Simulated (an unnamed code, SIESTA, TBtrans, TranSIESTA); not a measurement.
# Transport through 1 layer of Ag in Li(110), on the host's in-plane sites, part 2 of 4

A study of how the conductance of 1 layer of Ag in Li(110), on the host's in-plane sites changes with the level of theory. The current runs along the third cell vector; the first and last atoms are layers of the leads.

SIESTA 5.4.2, TranSIESTA 5.4.2, TBtrans 5.4.2 and the unnamed code; PBE, numerical atomic orbitals (DZP), PseudoDojo norm-conserving files converted to PSML; other levels are named step by step (the session's first sound run).

So far. Step 2 (One principal layer of the lead): SIESTA lists orbital radii in bohr. The longest on the lead's atoms, 8.99 bohr, is 4.76 Å, so two such orbitals overlap up to 9.51 Å; the nearest atoms of layers two apart are 12.28 Å apart. The projectors of the pseudopotentials let the Hamiltonian reach a little farther than the overlap. Step 3 (The junction at zero bias, case PBE, DZP): The open region is not held to a fixed charge; it ends 3.5e-4 electron under neutrality, which is small.

## Step 4: Transmission at zero bias, case PBE, DZP

This step: PBE, numerical atomic orbitals (DZP), PseudoDojo norm-conserving files converted to PSML; open system by non-equilibrium Green functions (TBtrans 5.4.2).

With the Hamiltonian fixed, the transmission follows on an energy grid along the real axis; no further self-consistency is needed.

TBT.fdf

```
TS.Voltage 0 eV
%block TBT.k
  14 0 0 0.0
  0 18 0 0.0
  0 0 1 0.0
%endblock TBT.k
%block TBT.Contour.line
  from -1.02 eV to 1.02 eV
  delta 0.04 eV
  method mid-rule
%endblock TBT.Contour.line
TBT.T.Bulk true
TBT.DOS.Gf true
TBT.T.Eig 0
TBT.Elecs.Eta 0.0001 eV
%include DEV.fdf
```

The run is started by

```sh
OMP_NUM_THREADS=1 mpirun -n 4 tbtrans TBT.fdf > dzp.tbt0.out
```

Numbers of over 12 decimals in the logs are rounded to 6 here.

The program printed:

```text
[set-up: chosen lines alone; mixer, timer, moment and ruler lines and repeats of a warning are left out throughout]
                           *  WELCOME TO TBtrans  *
reinit: Reading from file TBT.fdf
reinit: System Label: DEV
tbt: Number of transport k-points = 128
tbt: Electronic temperature (reference)             =  300.0000 K
tbt: No applied bias
tbt:           >> Electrodes <<
tbt: >> Left
tbt:   Chemical shift                               =    0.000000 eV
tbt:   Electronic temperature                       =  300.000000 K
tbt:   Electrode self-energy imaginary Eta          =  0.1000E-03 eV
tbt: >> Right
tbt:   Chemical shift                               =    0.000000 eV
tbt:   Electronic temperature                       =  300.000000 K
tbt:   Electrode self-energy imaginary Eta          =  0.1000E-03 eV
ts:              >> TBtrans contour <<
 Left principal cell is perfect!
 Right principal cell is perfect!
Region (6): [A]-device
  [ 5 -- 10 ]
  [ 1 -- 4 ]
  [ 5 -- 8 ]
  [ 11 -- 14 ]
  [ 8 -- 10 ]
Region (2): [TRI] device region
tbt: Estimated file size of DEV.TBT.nc: 2.498 MB
[...]
Currents (ensure entire Fermi function window):
Left -> Right, V [V] / I [A]:  0.00000     V /  0.00000     A
Left -> Right, V [V] / P [W]:  0.00000     V /  0.00000     W
```

This step gave:

```yaml
transmission_at_the_fermi_level: 0.7010
open_channels_of_the_lead: 0.8606
conductance: 0.6991 G₀
conductance_per_area: 6.47e14 S/m²
thermopower: -3.065 μV/K
```

One spin. Table of transmission by energy, zero at the Fermi level:

```
energy (eV)  transmission
     -1.000         0.411
     -0.920         0.435
     -0.880         0.445
     -0.800         0.467
     -0.720         0.490
     -0.640         0.509
     -0.600         0.517
     -0.520         0.530
     -0.440         0.551
     -0.360         0.575
     -0.320         0.589
     -0.240         0.620
     -0.160         0.646
     -0.120         0.657
     -0.040         0.688
      0.000         0.701
      0.040         0.711
      0.120         0.727
      0.160         0.734
      0.240         0.747
      0.320         0.750
      0.360         0.749
      0.400         0.764
      0.440         0.756
      0.520         0.743
      0.600         0.710
      0.640         0.708
      0.720         0.709
      0.800         0.700
      0.880         0.679
      0.920         0.666
      1.000         0.638
```

At the mean Fermi level; k in fractions of b1, b2. Transmission by k, the first 40 of 128 rows:

```
      k1         k2    weight        t
 -0.4286   1.04e-17  0.007937   0.9563
 -0.3571   1.01e-18  0.007937   0.9301
 -0.2857  -5.74e-18  0.007937   0.9015
 -0.2143   5.19e-18  0.007937   0.8866
 -0.1429  -2.87e-18  0.007937   0.9026
-0.07143  -1.43e-18  0.007937   0.9322
       0          0  0.003968   0.9452
     0.5  -1.98e-17  0.003968    1.393
 -0.4286    0.05556  0.007937   0.9508
 -0.3571    0.05556  0.007937   0.9287
 -0.2857    0.05556  0.007937   0.9034
 -0.2143    0.05556  0.007937   0.8802
 -0.1429    0.05556  0.007937   0.8805
-0.07143    0.05556  0.007937   0.9065
       0    0.05556  0.007937   0.9321
 0.07143    0.05556  0.007937   0.9357
  0.1429    0.05556  0.007937   0.9143
  0.2143    0.05556  0.007937    0.887
  0.2857    0.05556  0.007937   0.8867
  0.3571    0.05556  0.007937   0.9125
  0.4286    0.05556  0.007937   0.9388
     0.5    0.05556  0.007937   0.9482
 -0.4286     0.1111  0.007937  9.77e-9
 -0.3571     0.1111  0.007937   0.9026
 -0.2857     0.1111  0.007937   0.8829
 -0.2143     0.1111  0.007937   0.8627
 -0.1429     0.1111  0.007937   0.8512
-0.07143     0.1111  0.007937   0.8662
       0     0.1111  0.007937   0.8963
 0.07143     0.1111  0.007937   0.9156
  0.1429     0.1111  0.007937   0.9108
  0.2143     0.1111  0.007937    0.886
  0.2857     0.1111  0.007937   0.8741
  0.3571     0.1111  0.007937   0.8874
  0.4286     0.1111  0.007937   0.9077
     0.5     0.1111  0.007937    0.919
 -0.4286     0.1667  0.007937   0.6101
 -0.3571     0.1667  0.007937   0.7771
 -0.2857     0.1667  0.007937   0.8308
 -0.2143     0.1667  0.007937   0.8203
```

Mulliken DOS an atom, one spin over height of the atomic layer and energy from the Fermi level.

Ten even steps from '_' (0.06 states/eV) to '@' (0.56 states/eV), each cell a mean:
```
::..__..::::
--::__::----
--::__..----
::..__..--::
::::__::--::
%%**@@**@@**
----..--==--
--::..::==--
--::..::----
--::..::--::
::::__::--::
::....::--::
::..__..::::
::..__..::::
::..__..::::
....__..::..
..____..::..
..____..::..
..____..::..
..____..::::
..______::..
..______::..
```
Columns: height of the atomic layer (Å) from 10.9 to 22.8; rows upwards: energy from the Fermi level (eV) from -1 to 1.

One spin. Open channels of the lead against energy, zero at the Fermi level:

energy (eV), open channels of the lead and a bar from the least value:
```
   -1.000      0.638 
   -0.960      0.638 
   -0.880      0.639 
   -0.840      0.662 ###
   -0.800      0.678 ####
   -0.720      0.686 #####
   -0.680      0.686 #####
   -0.640      0.686 #####
   -0.560      0.686 #####
   -0.520      0.686 #####
   -0.440      0.718 #########
   -0.400      0.726 #########
   -0.360      0.757 #############
   -0.280      0.792 #################
   -0.240      0.805 ##################
   -0.200      0.813 ###################
   -0.120      0.821 ####################
   -0.080      0.837 #####################
   -0.040      0.861 ########################
    0.000      0.861 ########################
    0.040      0.869 #########################
    0.080      0.869 #########################
    0.120      0.876 ##########################
    0.200      0.892 ###########################
    0.240      0.892 ###########################
    0.280      0.892 ###########################
    0.360      0.916 ##############################
    0.400      0.908 #############################
    0.440      0.908 #############################
    0.520      0.916 ##############################
    0.560      0.876 ##########################
    0.640      0.853 #######################
    0.680      0.853 #######################
    0.720      0.861 ########################
    0.800      0.845 ######################
    0.840      0.845 ######################
    0.880      0.829 #####################
    0.960      0.757 #############
    1.000      0.750 ############
```

One spin; device region. Table of density of states, device by energy, zero at the Fermi level; read off at these points:

```
energy (eV)  density of states, device (states/eV)
     -1.000                                  0.732
     -0.920                                  0.758
     -0.800                                  0.793
     -0.720                                  0.803
     -0.600                                  0.761
     -0.520                                  0.735
     -0.440                                  0.786
     -0.320                                  0.866
     -0.240                                  0.928
     -0.160                                  0.949
     -0.040                                   1.06
      0.000                                   1.06
      0.040                                   1.07
      0.160                                   1.17
      0.240                                   1.16
      0.320                                   1.18
      0.440                                   1.34
      0.520                                   4.30
      0.600                                   1.01
      0.720                                   1.10
      0.800                                   1.12
      0.920                                   1.14
      1.000                                  0.846
```

The conductance is 0.699 G0. By hand: With G0 = 2e²/h = 77.48 µS, G = 0.699 × 77.48 µS = 54.2 µS, a resistance of 18.5 kΩ a cell. Mott's formula S = −(π²k²T/3e) d ln T/dE has the factor 7.33 µV/K × eV at 300 K; T(−0.05 eV) = 0.6839 and T(+0.05 eV) = 0.7133 give a slope of 0.421 per eV and S ≈ -3.08 µV/K, against -3.06 from the full integral. Per area that is a resistance of 0.00154 Ω µm², or 0.290 fΩ m² once the contact resistance of the lead's 0.8607 channels (thermal mean) is taken off.

## Step 5: The same cell by plane waves

This step: PBE, plane waves with PAW; transmission by layers (unnamed code).

Plane waves have no basis tied to the atoms, so this run checks the orbital bases from outside. It uses PAW potentials and a periodic cell whose end atoms stand for the leads. Level: PBE, plane waves with PAW; transmission by layers.

input.yaml

```yaml
crystal:
  lattice:
    - [3.44, 0.0, 0.0]
    - [1.72, 2.4324473273, 0.0]
    - [0.0, 0.0, 33.7572308567]
  atoms:
    - { symbol: Li, position: [0.0, 0.0, 0.0360285377] }
    - { symbol: Li, position: [0.5, 0.0, 0.108085613] }
    - { symbol: Li, position: [0.0, 0.0, 0.1801426884] }
    - { symbol: Li, position: [0.5, 0.0, 0.2521997637] }
    - { symbol: Li, position: [0.0, 0.0, 0.3242568391] }
    - { symbol: Li, position: [0.5, 0.0, 0.3963139144] }
    - { symbol: Ag, position: [0.0, 0.0, 0.4639714623] }
    - { symbol: Li, position: [0.5, 0.0, 0.5316290103] }
    - { symbol: Li, position: [0.0, 0.0, 0.6036860856] }
    - { symbol: Li, position: [0.5, 0.0, 0.6757431609] }
    - { symbol: Li, position: [0.0, 0.0, 0.7478002363] }
    - { symbol: Li, position: [0.5, 0.0, 0.8198573116] }
    - { symbol: Li, position: [0.0, 0.0, 0.891914387] }
    - { symbol: Li, position: [0.5, 0.0, 0.9639714623] }
kpoints:
  mp_grid: { grid: [8, 10, 1] }
hamiltonian:
  xc: pbe
scf:
  occupations: { method: fermi_dirac, width: 0.05 }
output:
  transmission: { leads: [[0, 2]], e_range: [-1.0, 1.0], de: 0.04, kmesh: [14, 18] }
  write_potential: true
  write_density: true
  volumetric_format: npy
```

The run is started by

```sh
dft run input.yaml --threads 4 --pin off --max-ram 14336MiB --backend cpu --events-out ev --progress --plain --runs-dir out
```

The program printed:

```text
Warning: crystal.symmetry: narrowed to the stabiliser of the k-point mesh — unitary ops 8 → 4; excluded 4 operations that carry a point of the 8×10×1 mesh (shift [0, 0, 0]) off the mesh (the run samples exactly the mesh kpoints.mp_grid names, as under crystal.symmetry.detect: false, and its converged state has the mesh's symmetry, not the crystal's; ε∞, the Born charges and the force constants of a linear response (`dielectric:` by the response, `phonons.method: dfpt`) are averaged over those of the crystal's operations that the state keeps within a tolerance, where `mesh_tensors`, `unaveraged_element` or `gamma_mean_max_change_ev_ang2` stands beside them; [rest of the remark cut]
Engine: dft, aarch64-unknown-linux-gnu
Pseudopotentials: kind: paw
Pseudopotential: Li, paw, valence charge 3, recommended cutoff 420 eV (normal), Li.paw
Pseudopotential: Ag, paw, valence charge 19, recommended cutoff 420 eV (normal), Ag.paw
Functional definition: PBE
  parameter kappa = 0.804
  parameter beta = 0.066725
  exchange = pbe_x(kappa = kappa, mu = beta*pi^2/3)
  correlation = pbe_c(beta = beta)
Crystal: 14 atoms, lattice volume = 282.468 Å³
Basis set: ecut = 420 eV, 5449 PW (Γ)
Bands: 43, of which v1, the nominal top of the filled ones, is band 29 counted from 1 (28 counted from 0)
Symmetry: 4 space group operations
k-points: 42 of 80
Non-local potential: Li, projectors of the file, l = 0: 3, l = 1: 2, l = 2: 1
Non-local potential: Ag, projectors of the file, l = 0: 3, l = 1: 2, l = 2: 2, l = 3: 1
PAW form: soft (Blöchl's): semilocal exchange-correlation on the pseudo side does not see the compensation charge
PAW one-centre angular grid: Li, 110 points (default); XC on 64 Gauss nodes
PAW one-centre angular grid: Ag, 590 points (default); XC on 64 Gauss nodes
Initial density: superposition of atomic densities (neutral atoms: chi_scale 0, normalization atom), corrected by the library's trained network
Initial wavefunctions: pseudopotential atomic-orbital guess
Functional: x = pbe(κ = 0.804, μ = 0.219515), c = pbe(β = 0.066725)
SCF iter   1: F=—  HF=-10251.777817 eV  |F-HF|=—  |Δ(HF+E_count)|=         —  Δρ=4.97e-4  dr2=9.97e-3  ethr=1.77e-3  ⟨swp⟩=10.4  Hψ=9497  notcnv=0  defer=43
preconditioner: auto → Kerker (q_TF=auto, 2.096 Å⁻¹)  [metal: Δε(μ)=0.009 eV  Ē_g=5.487 eV  σ=0.050 eV  W_gap=0.04  n_scr=22 (ndim 8)  ℏωp=10.8 eV  f_vac=0.000  D(μ)=7.05/eV (n_scr^D=22)]
SCF iter   2: F=—  HF=-10251.778486 eV  |F-HF|=—  |Δ(HF+E_count)|=   6.68e-4  Δρ=3.15e-4  dr2=4.04e-3  ethr=1.72e-5  ⟨swp⟩=1.9  Hψ=2375  notcnv=0  defer=84
SCF iter   3: F=—  HF=-10251.778448 eV  |F-HF|=—  |Δ(HF+E_count)|=   3.78e-5  Δρ=2.76e-4  dr2=4.11e-4  ethr=6.97e-6  ⟨swp⟩=1.3  Hψ=1657  notcnv=0  defer=84
SCF iter   4: F=—  HF=-10251.778404 eV  |F-HF|=—  |Δ(HF+E_count)|=   4.40e-5  Δρ=9.49e-5  dr2=8.64e-5  ethr=7.08e-7  ⟨swp⟩=1.7  Hψ=1701  notcnv=0  defer=84
SCF iter   5: F=—  HF=-10251.778363 eV  |F-HF|=—  |Δ(HF+E_count)|=   4.06e-5  Δρ=4.99e-5  dr2=1.07e-5  ethr=1.49e-7  ⟨swp⟩=2.0  Hψ=1868  notcnv=0  defer=84
SCF iter   6: F=—  HF=-10251.778362 eV  |F-HF|=—  |Δ(HF+E_count)|=   1.46e-6  Δρ=1.00e-5  dr2=5.30e-7  ethr=1.85e-8  ⟨swp⟩=2.0  Hψ=1879  notcnv=0  defer=84
SCF iter   7: F=-10251.778362 eV  HF=-10251.778362 eV  |F-HF|=4.32e-8  |Δ(HF+E_count)|=   5.08e-8  Δρ=3.38e-6  dr2=5.24e-8  ethr=1.72e-10  ⟨swp⟩=11.4  Hψ=6351  notcnv=0
SCF 1 converged in 7 iterations: F = -10251.778362 eV  dr2 = 5.24e-8
  greatest PAW one-centre occupation: 1.000 electrons in one spin orbital (limit 2), on the Ag atom at site 6 (counted from 0), in its partial waves of l = 0
transmission: 542 of 5376 steps passed
transmission: 1080 of 5376 steps passed
[...]
transmission: 5376 of 5376 steps passed
SCF converged after 7 iterations
Free energy (F): -10251.778362 eV
Harris-Foulkes:  -10251.778362 eV  (|F-HF|=4.32e-8)
Internal energy: -10251.722318 eV  (E = F + TS)
E sigma→0 (E₀):  -10251.750340 eV
Entropy (-TS):   -0.056044 eV (-4.003 meV/atom)
Fermi energy:    1.971689 eV
--- Per-component energies (eV) ---
  E_band       = -1674.286911
  E_kinetic    = 801.765797
  E_local      = -19047.826105  (includes V_loc(G=0)·N_el)
  E_nonlocal   = -352.415194
  E_hartree    = 8951.406696
  E_xc         = -315.213025
  E_vxc        = -402.566426  (∫ρ·V_xc dr)
  E_paw        = -4175.182165  (= ΣΔE_a)
  E_vpaw       = -576.088204  (= ΣTr[D̂ρ^β])
  E_aug_tail   = 0.000389  (compensation charges beyond the density's cutoff)
  E_ewald      = 3885.741289
  E_smearing   = -0.056044  (= −TS)
  E_closure    = -0.000000  (closes the sum)
  Σ components = -10251.778362   (vs F -10251.778362, Δ=0.00e0)
--- Band table (eV; the first three rows and the last of 42) ---
  k-point 0: bands = [... 25 lower, -1.3170, -1.2193, -0.8318, -0.7401, -0.1368, -0.0584, 0.7419, 0.8006, ... 10 higher]
  k-point 1: bands = [... 25 lower, -1.1267, -1.0046, -0.6389, -0.5146, 0.0612, 0.1737, 0.9492, 1.0419, ... 10 higher]
  k-point 2: bands = [... 25 lower, -0.5533, -0.4162, -0.0569, 0.0997, 0.6578, 0.8161, 1.5711, 1.7177, ... 10 higher]
  k-point 41: bands = [... 25 lower, 1.9591, 1.9735, 1.9839, 2.0693, 2.0709, 2.0786, 2.0993, 2.1753, ... 10 higher]
--- Transmission ---
  basis      : 69 plane waves across, 42 finite elements along
  points     : 128, standing for a mesh of 14 x 18
  energies   : 51 from -1.000000 to 1.000000 eV about the Fermi level, 0.040000 eV apart; the leads are filled to 0.000000 eV, and channels, transmission and decay are at 0.000000 eV
  crystal 0  : Li2, at the sites [0, 2], period 4.8649 Å, over 31.62 Å; its Hamiltonian steps by up to 5.4 meV
    offset         : up to 0.0000 Å between an atom of the period and one for which it stands
    channels       : 8.611111e-1 a spin
    conductance    : none, the energies end too early or step too widely for 300 K: set another output.transmission.e_range or a lower de, or, where they end at an eighth of basis.ecutwfc, a higher one
    slowest decay  : 0.0997 /Å at (-0.4286, 0.4444)
  junction   : crystal 0 to crystal 0, -0.70 to 28.19 Å
    transmission   : 6.873784e-1 a spin
    conductance    : none, the energies end too early or step too widely for 300 K: set another output.transmission.e_range or a lower de, or, where they end at an eighth of basis.ecutwfc, a higher one
```

The job ended after 2.3 min (4 threads; peak memory 0.85 GiB).

In the SCF lines HF is the Harris–Foulkes energy and dr2 the Hartree energy of the density residual, in eV; the loop may stop once dr2 is under the threshold and the program's other checks hold. Hψ counts applications of the Hamiltonian.

Numbers from this step:

```yaml
free_energy: -10251.7784 eV
transmission_at_the_fermi_level: 0.6874
```

One spin. Table of transmission by energy, zero at the Fermi level:

energy (eV), transmission and a bar from the least value:
```
   -1.000      0.391 
   -0.920      0.414 ##
   -0.880      0.425 ###
   -0.800      0.446 #####
   -0.720      0.469 ######
   -0.640      0.490 ########
   -0.600      0.493 ########
   -0.520      0.515 ##########
   -0.440      0.532 ############
   -0.360      0.558 ##############
   -0.320      0.573 ###############
   -0.240      0.605 ##################
   -0.160      0.632 ####################
   -0.120      0.643 #####################
   -0.040      0.671 #######################
    0.000      0.687 ########################
    0.040      0.699 #########################
    0.120      0.715 ###########################
    0.160      0.717 ###########################
    0.240      0.725 ############################
    0.320      0.729 ############################
    0.360      0.736 ############################
    0.400      0.755 ##############################
    0.440      0.736 ############################
    0.520      0.729 ############################
    0.600      0.707 ##########################
    0.640      0.705 ##########################
    0.720      0.703 ##########################
    0.800      0.697 #########################
    0.880      0.672 #######################
    0.920      0.658 ######################
    1.000      0.636 ####################
```

One spin. Table of open channels of the lead by energy, zero at the Fermi level:

```
energy (eV)  open channels of the lead
     -1.000                      0.607
     -0.960                      0.631
     -0.880                      0.639
     -0.840                      0.639
     -0.800                      0.663
     -0.720                      0.687
     -0.680                      0.687
     -0.640                      0.687
     -0.560                      0.687
     -0.520                      0.687
     -0.440                      0.718
     -0.400                      0.734
     -0.360                      0.766
     -0.280                      0.790
     -0.240                      0.806
     -0.200                      0.813
     -0.120                      0.821
     -0.080                      0.837
     -0.040                      0.861
      0.000                      0.861
      0.040                      0.869
      0.080                      0.869
      0.120                      0.877
      0.200                      0.893
      0.240                      0.877
      0.280                      0.885
      0.360                      0.885
      0.400                      0.909
      0.440                      0.893
      0.520                      0.901
      0.560                      0.845
      0.640                      0.845
      0.680                      0.853
      0.720                      0.853
      0.800                      0.845
      0.840                      0.837
      0.880                      0.813
      0.960                      0.758
      1.000                       0.75
```

The transmission at the Fermi level is 0.687.

The transmission at the Fermi level comes to 0.687.

(Continued in part 3 of 4.)

[Logs are printed without paths, hosts, clocks, repeated set-up lines and the standing remarks that a program may print on its own settings, such as how far it seeks lower states.]

[Hosts, paths, dates, database ids (printed as entryN), source tags and the programs' standing remarks are cut or masked in the printed files.]

[The hand estimate by Mott's formula is printed only where it lies within 25 % of the full integral.]
